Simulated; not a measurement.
## SnTeS monolayer, Janus: energy less the reference against strain, fitted and tested on a withheld row

System: SnTeS monolayer, Janus, 1 Sn, 1 S and 1 Te in the cell.

Method: DFT PBE, scalar-relativistic, plane waves, PAW; PAW set soft_1. Settings shared by all rows: cutoff 420 eV. The width is clamped, so the contraction across the strain that a free sheet shows is left out. Spin-orbit coupling is left out, which can matter for the heavy elements here. The starting cell was built on a prototype and not taken from a measurement. Only the zone centre was solved, so an instability at another wavevector cannot show here.

Energies are extrapolated to zero smearing, and E0 is that at rest; the cell is clamped and the atoms are relaxed; all runs use 12×12×1 k points and Methfessel-Paxton smearing of 0.2 eV.

The table, with one value held back:

| strain (%) | energy less the reference (meV/atom) |
| --- | --- |
| -3 | 4.84 |
| -2 | 2.10 |
| -1 | 0.52 |
| 0 | 0.00 |
| 1 | 0.50 |
| 2 | 1.95 |
| 3 | 4.21 |
| 4 | 7.23 |
| 5 | ? |

Q: Choose a law, fit it, and give the withheld energy less the reference (strain = 5 %).

**Law.** Counted from rest, the energy starts with the square of the strain, and a cubic term holds the first anharmonic part. In symbols, E = c2 x² + c3 x³, x in %, with energy less the reference in meV/atom.

**Fit.** Least squares on 7 rows gives c2 = 0.50191 and c3 = -0.012222.

| strain (%) | computed | fit | computed − fit |
| --- | --- | --- | --- |
| -3 | 4.84 | 4.847 | -0.007 |
| -2 | 2.10 | 2.105 | -0.005 |
| -1 | 0.52 | 0.514 | 0.006 |
| 1 | 0.50 | 0.490 | 0.010 |
| 2 | 1.95 | 1.910 | 0.040 |
| 3 | 4.21 | 4.187 | 0.023 |
| 4 | 7.23 | 7.248 | -0.018 |

The cubic term is negative, so stretching costs less than compression of the same size.

**Prediction.** At strain = 5 % the law predicts 11.020 meV/atom. The computed value is 11.08 meV/atom, 0.060 above the prediction. The row lies beyond the fitted rows, so this is an extrapolation. The miss is 3.1 times the rms residual of the fit, 0.020.

Wall times in the study that this comes from, which may hold more runs than are used here (PBE, SnTeS, 3 atoms, cutoff 420 eV), all on 8 threads of Arm Neoverse N1, shared host:

| run | k-mesh | runs | wall time |
| --- | --- | --- | --- |
| cell relaxation | 6×6×1 | 1 | 14 s |
| cell relaxation | 12×12×1 | 2 | 24 to 27 s each |
| DFPT phonons | 12×12×1 | 9 | 89 s to 2.1 min each |
| relaxation of atoms | 12×12×1 | 8 | 40 to 61 s each |

[Hosts, paths, dates, database ids (printed as entryN), source tags and the programs' standing remarks are cut or masked in the printed files.]
